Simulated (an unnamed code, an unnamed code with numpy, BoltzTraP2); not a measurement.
## Ca2TeSe (invented, CuAu-ordered zincblende type): |S| of electrons against n = N_ionised, fitted and tested on a withheld row

System: Ca2TeSe (invented, CuAu-ordered zincblende type), 1 Se, 1 Te and 2 Ca in the cell, space group P-4m2. Cell as run: a = 4.811, b = 4.811, c = 6.632 Å, angles 90.0, 90.0, 90.0°, 4 atoms. From the study “Ca2TeSe (invented, CuAu-ordered zincblende type): polar coupling, polarons and model mobilities”.

Method: DFT PBEsol, scalar-relativistic, plane waves, PAW (unnamed code). Settings shared by all rows: cutoff 420 eV. The relaxation-time mobilities include in-scattering, computed again from the inputs after a first pass without it. The continuum model cannot tell whether a carrier traps itself on a few atoms, as holes do in many halides and oxides. Two models stand side by side: the polaron model dresses the carrier and counts polar modes alone, while the relaxation-time model keeps the bare mass and adds acoustic and impurity scattering, so their mobilities need not agree. Hellwarth's formula also reads low where kT is well under the phonon energy, by about 3kT/2ħω. These are closed-form models on parabolic, isotropic bands, good for trends.

Parabolic valleys; elastic rates added, polar scattering with in-scattering (Rode's ladder).

Results; the value marked ? is withheld:

| n = N_ionised (cm⁻³) | \|S\| of electrons (μV/K) |
| --- | --- |
| 1.000e15 | 955 |
| 1.000e16 | ? |
| 1.000e17 | 568 |
| 1.000e18 | 388 |
| 1.000e19 | 208 |
| 1.000e20 | 71 |

**Question.** Choose a law, fit it, and give the withheld |S| of electrons (n = N_ionised = 1.000e16 cm⁻³).

**Law.** For a non-degenerate semiconductor the Seebeck coefficient moves by (k/e) ln 10 = 198 μV/K for each decade of carriers, a straight line in log10 n. Only rows with |S| over 200 μV/K (a picked bound, near the onset of degeneracy) and past any maximum of |S| are used. In symbols, S = c0 + c1 log10 n, with |S| of electrons in μV/K.

**Fit.** Least squares on 4 rows: the means are 17.25 for log10 n and 529.75 for the value; the sums about the means are Sxx = 8.75 and Sxy = -1635.75. So c1 = Sxy/Sxx = -186.94 and c0 = 529.75 − c1 × 17.25 = 3754.51.

| n = N_ionised (cm⁻³) | log10 n | computed | fit | computed − fit |
| --- | --- | --- | --- | --- |
| 1.000e15 | 15 | 955 | 950.4 | 4.6 |
| 1.000e17 | 17 | 568 | 576.5 | -8.5 |
| 1.000e18 | 18 | 388 | 389.6 | -1.6 |
| 1.000e19 | 19 | 208 | 202.7 | 5.3 |

The slope is -187 μV/K a decade, 94 % of the non-degenerate 198.

**Prediction.** At n = N_ionised = 1.000e16 cm⁻³, log10 n = 16, so the law predicts 763.5 μV/K. The computed value is 758 μV/K, 5.5 below the prediction (0.7 % of it). The row lies between fitted rows, so this is an interpolation. The miss is about equal to the rms residual of the fit, 5.6.

Measured cost of this study's runs, whether or not they are used above (PBEsol, Ca2TeSe, 4 atoms), all on 2 threads of Arm Neoverse V2, shared host:

| program | run | k-mesh | cutoff | dense mesh | runs | wall time |
| --- | --- | --- | --- | --- | --- | --- |
| unnamed code | SCF | 4×4×4 | 420 eV | – | 1 | 4.2 s |
| unnamed code | cell relaxation | 4×4×4 | 420 eV | – | 1 | 23 s |
| unnamed code | cell relaxation | 6×6×4 | 420 eV | – | 3 | 22 to 47 s each |
| unnamed code | SCF, dense-mesh levels and bands, from a saved state | 6×6×4 | 420 eV | 12×12×10 | 1 | 52 s |
| unnamed code | SCF and states at listed k-points, from a saved state | 6×6×4 | 420 eV | – | 1 | 56 s |
| BoltzTraP2 | BoltzTraP2 interpolation and integration | – | – | 12×12×10 | 1 | 3.3 s |
| unnamed code | relaxation of atoms and states at listed k-points | 6×6×4 | 420 eV | – | 6 | 21 to 37 s each |
| unnamed code | DFPT phonons | 6×6×4 | 420 eV | – | 1 | 3.8 min |

[Hosts, paths, dates, database ids (printed as entryN), source tags and the programs' standing remarks are cut or masked in the printed files.]
